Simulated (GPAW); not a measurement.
# GeCl2 (2H monolayer): G0W0 on several meshes in GPAW

How does the mesh move the gap of GeCl2 (2H monolayer)?

Method: PBE and many-body steps on it, plane waves, in GPAW 26.7.0.

## 1. The structure

The cell holds 3 atoms: 1 Ge and 2 Cl. Cell: a = 3.778 Å, b = 3.778 Å, c = 13.800 Å, α = 90.0°, β = 90.0°, γ = 120.0°. Vacuum lies along c.

As a file:

```
Ge Cl
1.0
     3.77755    0.00000    0.00000
    -1.88878    3.27146    0.00000
     0.00000    0.00000   13.80000
Ge Cl
1 2
Direct
  0.33333 0.66667 0.50000
  0.66667 0.33333 0.61877
  0.66667 0.33333 0.38123
```

The structure was relaxed with PBE. The runs that relaxed it are not among those shown.

## 2. Empty states on the mesh, 9×9×1 mesh, 287 bands

This step: GPAW 26.7.0; DFT, PBE, plane waves, PAW.

The sums over transitions need many empty states on a uniform mesh; this step solves for them.

run.py reads:

```python
import json
import numpy as np
from gpaw.mpi import world
from gpaw import GPAW

calc = GPAW('gs.gpw').fixed_density(kpts={'size': (9, 9, 1), 'gamma': True},
    parallel={'domain': 1, 'band': 1},
    txt='nscf.txt')
calc.diagonalize_full_hamiltonian(nbands=287)
calc.write('full.gpw', mode='all')
res = {}
kpts = calc.get_ibz_k_points()
res['kpts'] = kpts
res['eigenvalues'] = [calc.get_eigenvalues(kpt=k) for k in range(len(kpts))]
res['n_electrons'] = calc.get_number_of_electrons()

if world.rank == 0:
    with open('result.json', 'w') as f:
        json.dump(res, f, default=lambda x: x.tolist())
```

Launch:

```console
$ mpirun -n 8 gpaw python run.py
```

Numbers of over 12 decimals in the logs are rounded to 6 here.

The program printed:

```text
Diagonalizing LCAO Hamiltonian
Converting LCAO to pw mode
convergence criteria:
- Maximum integral of absolute [eigenst]ate change: 4e-08 eV^2 / valence electron
maximum number of iterations: 100

SCF iterations
|iter     |     time |      energy | eigst |  dens |
|iter:   1|  |             | +1.00 |       |
|iter:   2|  |             | +0.07 |       |
|iter:   3|  |             | -0.94 |       |
[...]
|iter:  14|  |             | -6.75 |       |
|iter:  15|  |             | -7.38 |       |
|iter:  16|  |             | -7.69c|       |
SCF steps: 16
  __  _  _
 | _ |_)|_||  |
 |__||  | ||/\| - 26.7.0

Input parameters:
  mode=PW(ecut=450.000000),
  convergence={'density': 1e-06, 'bands': -3},
  gpts=array([20, 20, 70]),
  kpts=MonkhorstPack(size=(9, 9, 1), gamma=True),
  maxiter=100,
  nbands=16,
  occupations=Occupations(name='fermi-dirac', width=0.001, fixmagmom=False),
  parallel={'domain': 1, 'band': 1},
  xc=XC(name='PBE')
Matrix size: 3779x3779
# Writing to full.gpw (mode='all')
  [... matrices ...]

timing:  # [seconds]
  Total: 83.574  # ━━━━━━━━━━━━━━━━━━━━━━━━━━━━━━━━━━━━━━━━━━━━━━━━━━━━━━━━━━
```

Wall time 93 s (8 MPI ranks of Intel Xeon Platinum 8375C at 2.90GHz (Ice Lake), shared host); peak memory 8.4 GiB.

This step gave:

| Property | Result |
| --- | --- |
| gap | 3.016 eV |
| k of the valence top | 0.2222, -0.1111, 0 |
| k of the conduction bottom | 0.3333, 0.3333, 0 |
| least direct gap | 3.115 eV |
| k points computed | 12 |
| lowest point of the top converged band, above the valence top | 79.8702 eV |

On this mesh the gap is 3.016 eV.

## 3. 9×9×1

G0W0 replaces the xc potential by the self-energy, built once from these orbitals. Only a window of levels is corrected, while the sums run over the empty bands that the input names.

This step: G0W0 on PBE, plane waves, PAW.

run.py reads:

```python
import json
import numpy as np
from gpaw.mpi import world
from gpaw.response.g0w0 import G0W0

gw = G0W0('full.gpw',
    filename='gw',
    kpts=[0, 2, 6],
    bands=(7, 11),
    ecut=48,
    nbands=128,
    truncation='2D',
    integrate_gamma='sphere',
    q0_correction=True,
    frequencies={'type': 'nonlinear', 'domega0': 0.15, 'omega2': 15.0},
    eta=0.1,
    nblocksmax=True)
gw.calculate()
res = {mode: {k: v for k, v in r.items() if k != 'sigma_eskwn'}
       for mode, r in gw.all_results.items()}

if world.rank == 0:
    with open('result.json', 'w') as f:
        json.dump(res, f, default=lambda x: x.tolist())
```

Launch:

```console
$ mpirun -n 8 gpaw python run.py
```

The program printed:

```text
Using integrator: PointIntegrator
NonLinearFrequencyDescriptor(from 0.000 to 62.662 eV, 154 points)
Nonperiodic BCs:  [False False  True]
Using integrator: PointIntegrator
NonLinearFrequencyDescriptor(from 0.000 to 62.662 eV, 154 points)
Nonperiodic BCs:  [False False  True]
Applying analytical 2D correction to W:
    Evaluating Gamma point contribution to W on a 15x15x1 grid
  ___  _ _ _
 |   || | | |
 | | || | | |
 |__ ||_____|
 |___|

BZ k-points: Symmetries present (total): 12

  [... matrices ...]
81 k-points: 9 x 9 x 1 Monkhorst-Pack grid
12 k-points in the irreducible part of the Brillouin zone
       k-points in crystal coordinates                weights
   0:     0.00000000    0.00000000    0.00000000          1/81
   1:     0.11111111    0.00000000    0.00000000          6/81
   2:     0.22222222   -0.11111111    0.00000000          6/81
   3:     0.22222222    0.00000000    0.00000000          6/81
   4:     0.33333333   -0.11111111    0.00000000         12/81
   5:     0.33333333    0.00000000    0.00000000          6/81
   6:     0.33333333    0.33333333    0.00000000          2/81
   7:     0.44444444   -0.22222222    0.00000000          6/81
   8:     0.44444444   -0.11111111    0.00000000         12/81
   9:     0.44444444    0.00000000    0.00000000          6/81
          ...
  11:     0.44444444    0.44444444    0.00000000          6/81

Distributing spins, k-points and bands (1 x 3 x 4) over 1 process
Number of blocks: 8

Quasi particle states:
k-points (IBZ indices): [0, 2, 6]
Band range: (7, 11)
  [... matrices ...]
Computational parameters:
Plane wave cut-off: 48 eV
Number of bands: 128
Coulomb cutoff: 2D
Broadening: 0.1 eV

fxc modes: GW
Kernel: RPA
Using full-frequency real axis integration
Summing all q:

Calculating screened Coulomb potential
2D Coulomb truncation
NonLinearFrequencyDescriptor(from 0.000 to 62.662 eV, 154 points)
Removing empty qpoint cache files...

Calculating chi0 body with:
    Ground state adapter containing:
    Number of spins: 1
    Number of kpoints: 81
    Number of irreducible kpoints: 12
    Number of completely occupied states: 9
    Number of partially occupied states: 9
    Occupied states memory: 3.84521484375 M / cpu

    Linear response parametrization:
    q_c: [0.0, 0.0, 0.0]
    Number of frequency points: 154
    Planewave cutoff: 48.0
    Number of bands: 128
    Number of planewaves: 123
    Broadening (eta): 0.1
    comm.size: 8
    kncomm.size: 1
    blockcomm.size: 8

    Memory estimate of potentially large arrays:
        chi0_wGG: 4.443867 M / cpu
Integrating chi0 body.

Symmetries of q_c:
    Direct symmetries (Uq -> q): 12
    Indirect symmetries (TUq -> q): 12
In total 24 allowed symmetries.

  [... matrices ...]
12 groups of equivalent kpoints. 85.185185% reduction.

Integral kind: spectral function
Integrating chi0 head and wings.

Symmetries of q_c:
    Direct symmetries (Uq -> q): 12
    Indirect symmetries (TUq -> q): 12
In total 24 allowed symmetries.

  [... matrices ...]
12 groups of equivalent kpoints. 85.185185% reduction.

Integral kind: spectral function wings

Calculating chi0 body with:
    Ground state adapter containing:
    Number of spins: 1
    Number of kpoints: 81
    Number of irreducible kpoints: 12
    Number of completely occupied states: 9
    Number of partially occupied states: 9
[... the further q-points ...]

Results:
f:      Occupation numbers
eps:     KS-eigenvalues [eV]
vxc:     KS vxc [eV]
exx:     Exact exchange [eV]
sigma:   Self-energies [eV]
dsigma:  Self-energy derivatives
Z:       Renormalization factors
qp:      QP-energies [eV]

k-point 0 (0): (0.000, 0.000, 0.000)                GW
band       f     eps     vxc     exx   sigma  dsigma       Z      qp
                                                                   GW
   7   1.000  -4.253 -17.027 -20.891   2.845  -0.369   0.731  -4.998
   8   1.000  -3.851 -16.026 -18.943   1.974  -0.336   0.749  -4.557
   9   0.000   0.175 -12.224  -8.064  -2.784  -0.250   0.800   1.275
  10   0.000   1.037 -13.037  -8.268  -3.067  -0.294   0.773   2.353

k-point 1 (2): (0.222, -0.111, 0.000)                GW
band       f     eps     vxc     exx   sigma  dsigma       Z      qp
                                                                   GW
   7   1.000  -4.415 -16.780 -20.716   2.868  -0.373   0.728  -5.193
   8   1.000  -3.295 -17.125 -19.901   1.974  -0.322   0.756  -3.902
[...]
k-point 2 (6): (0.333, 0.333, 0.000)                GW
band       f     eps     vxc     exx   sigma  dsigma       Z      qp
                                                                   GW
[...]
8   1.000  -3.395 -16.785 -19.601   1.968  -0.324   0.755  -4.036
   9   0.000  -0.280 -13.015  -9.120  -2.420  -0.296   0.772   0.858
  10   0.000   1.733 -14.448  -9.561  -3.102  -0.330   0.752   3.075
```

Elapsed: 3.1 min, on 8 MPI ranks; peak memory 3.1 GiB; 25 min of CPU time.

This step gave:

* G0W0 gap on the points computed: 4.760 eV
* least direct G0W0 gap on the computed points: 4.894 eV
* Z at the valence top: 0.7562
* Z at the conduction bottom: 0.7719
* starting gap on the mesh: 3.016 eV
* k of the valence top: 0.2222, -0.1111, 0
* k of the conduction bottom: 0.3333, 0.3333, 0

The gap on the mesh goes from 3.02 eV to 4.76 eV, a correction of +1.74 eV.

## 4. Empty states on the mesh, 6×6×1 mesh, 138 bands

This step: DFT, PBE, plane waves, PAW.

run.py reads:

```python
import json
import numpy as np
from gpaw.mpi import world
from gpaw import GPAW

calc = GPAW('gs.gpw').fixed_density(kpts={'size': (6, 6, 1), 'gamma': True},
    nbands=161,
    convergence={'bands': 138},
    txt='nscf.txt')
calc.write('full.gpw', mode='all')
res = {}
kpts = calc.get_ibz_k_points()
res['kpts'] = kpts
res['eigenvalues'] = [calc.get_eigenvalues(kpt=k) for k in range(len(kpts))]
res['n_electrons'] = calc.get_number_of_electrons()

if world.rank == 0:
    with open('result.json', 'w') as f:
        json.dump(res, f, default=lambda x: x.tolist())
```

Launch:

```console
$ mpirun -n 8 gpaw python run.py
```

The program printed:

```text
Diagonalizing LCAO Hamiltonian
Converting LCAO to pw mode
convergence criteria:
- Maximum integral of absolute [eigenst]ate change: 4e-08 eV^2 / valence electron
maximum number of iterations: 100

SCF iterations
|iter     |     time |      energy | eigst |  dens |
|iter:   1|  |             | +4.29 |       |
|iter:   2|  |             | +3.09 |       |
|iter:   3|  |             | +1.96 |       |
[...]
|iter:  12|  |             | -6.49 |       |
|iter:  13|  |             | -7.08 |       |
|iter:  14|  |             | -7.57c|       |
SCF steps: 14
  __  _  _
 | _ |_)|_||  |
 |__||  | ||/\| - 26.7.0

Input parameters:
  mode=PW(ecut=450.000000),
  convergence={'bands': 138},
  gpts=array([20, 20, 70]),
  kpts=MonkhorstPack(size=(6, 6, 1), gamma=True),
  maxiter=100,
  nbands=161,
  occupations=Occupations(name='fermi-dirac', width=0.001, fixmagmom=False),
  parallel={},
  xc=XC(name='PBE')
# Writing to full.gpw (mode='all')
  [... matrices ...]

timing:  # [seconds]
  Total: 0.190  # ━━━━━━━━━━━━━━━━━━━━━━━━━━━━━━━━━━━━━━━━━━━━━━━━━━━━━━━━━━━
```

Wall time 27 s (8 MPI ranks); peak memory 1.5 GiB.

Numbers from this step:

| Quantity | Value |
| --- | --- |
| gap | 2.977 eV |
| k of the valence top | 0.3333, -0.1667, 0 |
| k of the conduction bottom | 0.5, 0.5, 0 |
| least direct gap | 3.115 eV |
| k points computed | 7 |
| lowest point of the top converged band, above the valence top | 47.44 eV |

On this mesh the gap is 2.977 eV.

## 5. 6×6×1

This step: G0W0 on PBE, plane waves, PAW.

run.py reads:

```python
import json
import numpy as np
from gpaw.mpi import world
from gpaw.response.g0w0 import G0W0

gw = G0W0('full.gpw',
    filename='gw',
    kpts=[0, 2, 4, 6],
    bands=(7, 11),
    ecut=48,
    nbands=128,
    truncation='2D',
    integrate_gamma='sphere',
    q0_correction=True,
    frequencies={'type': 'nonlinear', 'domega0': 0.15, 'omega2': 15.0},
    eta=0.1,
    nblocksmax=True)
gw.calculate()
res = {mode: {k: v for k, v in r.items() if k != 'sigma_eskwn'}
       for mode, r in gw.all_results.items()}

if world.rank == 0:
    with open('result.json', 'w') as f:
        json.dump(res, f, default=lambda x: x.tolist())
```

Launch:

```console
$ mpirun -n 8 gpaw python run.py
```

The program printed:

```text
Using integrator: PointIntegrator
NonLinearFrequencyDescriptor(from 0.000 to 62.662 eV, 154 points)
Nonperiodic BCs:  [False False  True]
Using integrator: PointIntegrator
NonLinearFrequencyDescriptor(from 0.000 to 62.662 eV, 154 points)
Nonperiodic BCs:  [False False  True]
Applying analytical 2D correction to W:
    Evaluating Gamma point contribution to W on a 23x23x1 grid
  ___  _ _ _
 |   || | | |
 | | || | | |
 |__ ||_____|
 |___|

BZ k-points: Symmetries present (total): 12

  [... matrices ...]
36 k-points: 6 x 6 x 1 Monkhorst-Pack grid + [1/12,1/12,0.000000]
7 k-points in the irreducible part of the Brillouin zone
       k-points in crystal coordinates                weights
   0:     0.00000000    0.00000000    0.00000000          1/36
   1:     0.16666667    0.00000000    0.00000000          6/36
   2:     0.33333333   -0.16666667    0.00000000          6/36
   3:     0.33333333    0.00000000    0.00000000          6/36
   4:     0.33333333    0.33333333    0.00000000          2/36
   5:     0.50000000    0.33333333    0.00000000         12/36
   6:     0.50000000    0.50000000    0.00000000          3/36

Distributing spins, k-points and bands (1 x 4 x 4) over 1 process
Number of blocks: 8

Quasi particle states:
k-points (IBZ indices): [0, 2, 4, 6]
Band range: (7, 11)
  [... matrices ...]
Computational parameters:
Plane wave cut-off: 48 eV
Number of bands: 128
Coulomb cutoff: 2D
Broadening: 0.1 eV

fxc modes: GW
Kernel: RPA
Using full-frequency real axis integration
Summing all q:

Calculating screened Coulomb potential
2D Coulomb truncation
NonLinearFrequencyDescriptor(from 0.000 to 62.662 eV, 154 points)
Removing empty qpoint cache files...

Calculating chi0 body with:
    Ground state adapter containing:
    Number of spins: 1
    Number of kpoints: 36
[...]
Indirect symmetries (TUq -> q): 12
In total 24 allowed symmetries.

  [... matrices ...]
7 groups of equivalent kpoints. 80.555556% reduction.

Integral kind: spectral function
Integrating chi0 head and wings.

Symmetries of q_c:
    Direct symmetries (Uq -> q): 12
    Indirect symmetries (TUq -> q): 12
In total 24 allowed symmetries.

  [... matrices ...]
7 groups of equivalent kpoints. 80.555556% reduction.

Integral kind: spectral function wings

Calculating chi0 body with:
    Ground state adapter containing:
    Number of spins: 1
    Number of kpoints: 36
    Number of irreducible kpoints: 7
    Number of completely occupied states: 9
    Number of partially occupied states: 9
[... the further q-points ...]

Results:
f:      Occupation numbers
eps:     KS-eigenvalues [eV]
vxc:     KS vxc [eV]
exx:     Exact exchange [eV]
sigma:   Self-energies [eV]
dsigma:  Self-energy derivatives
Z:       Renormalization factors
qp:      QP-energies [eV]

k-point 0 (0): (0.000, 0.000, 0.000)                GW
band       f     eps     vxc     exx   sigma  dsigma       Z      qp
                                                                   GW
   7   1.000  -4.253 -17.027 -20.894   2.836  -0.363   0.734  -5.010
   8   1.000  -3.851 -16.026 -18.942   1.961  -0.325   0.755  -4.571
   9   0.000   0.175 -12.224  -8.059  -2.775  -0.257   0.796   1.281
[...]
k-point 1 (2): (0.333, -0.167, 0.000)                GW
band       f     eps     vxc     exx   sigma  dsigma       Z      qp
                                                                   GW
[...]
k-point 2 (4): (0.333, 0.333, 0.000)                GW
band       f     eps     vxc     exx   sigma  dsigma       Z      qp
                                                                   GW
[...]
k-point 3 (6): (0.500, 0.500, 0.000)                GW
band       f     eps     vxc     exx   sigma  dsigma       Z      qp
                                                                   GW
[...]
9   0.000  -0.296 -12.293  -8.396  -2.557  -0.273   0.786   0.757
  10   0.000   1.227 -13.063  -8.567  -2.805  -0.281   0.781   2.548
```

Wall time 63 s (8 MPI ranks); peak memory 2.5 GiB.

This step gave:

| Property | Result |
| --- | --- |
| G0W0 gap on the mesh | 4.645 eV |
| least direct G0W0 gap on the computed points | 4.931 eV |
| Z at the valence top | 0.7584 |
| Z at the conduction bottom | 0.7858 |
| starting gap on the mesh | 2.977 eV |
| k of the valence top | 0.3333, -0.1667, 0 |
| k of the conduction bottom | 0.5, 0.5, 0 |

Against G0W0 in GPAW (9×9×1 mesh, 128 bands, screening to 48 eV, full frequency, Hilbert transform), the gap moves by −0.115 eV.

## 6. The runs together

Times are wall times on 8 MPI ranks of Intel Xeon Platinum 8375C at 2.90GHz (Ice Lake), shared host, good to a factor of about two.

| run | mesh | bands | screening cutoff (eV) | DFT gap (eV) | gap on the mesh (eV) | direct (eV) | time |
| --- | --- | --- | --- | --- | --- | --- | --- |
| 9×9×1 | 9×9×1 | 128 | 48 | 3.016 | 4.760 | 4.894 | 3.1 min |
| 6×6×1 | 6×6×1 | 128 | 48 | 2.977 | 4.645 | 4.931 | 63 s |

## 7. Summary of results

```yaml
9x9x1: 4.760 eV
6x6x1: 4.645 eV
known_limits: not at the basis limit; no spin-orbit coupling
```

6×6×1: −0.115 eV against 9×9×1, −0.039 eV of it in the start. Bands and cutoff are finite, so the gap is not at the basis limit. The miss can reach some tenths of an eV and take either sign; the mesh is an error of its own. These stock PAW sets were not made for GW; the filled d or f shell of Ge lies in the frozen core, which bears on start and correction. The many-body steps are scalar-relativistic: spin-orbit coupling is not in them.

[Paths, hosts, dates, memory and timing lines, banners, echoed tables and standing remarks are left out of the program output.]

[Logs are printed without paths, hosts, clocks, repeated set-up lines and the standing remarks that a program may print on its own settings, such as how far it seeks lower states.]

[Runs of the session that timed out or met a known fault of the program may be left out.]

[Hosts, paths, dates, database ids (printed as entryN), source tags and the programs' standing remarks are cut or masked in the printed files.]
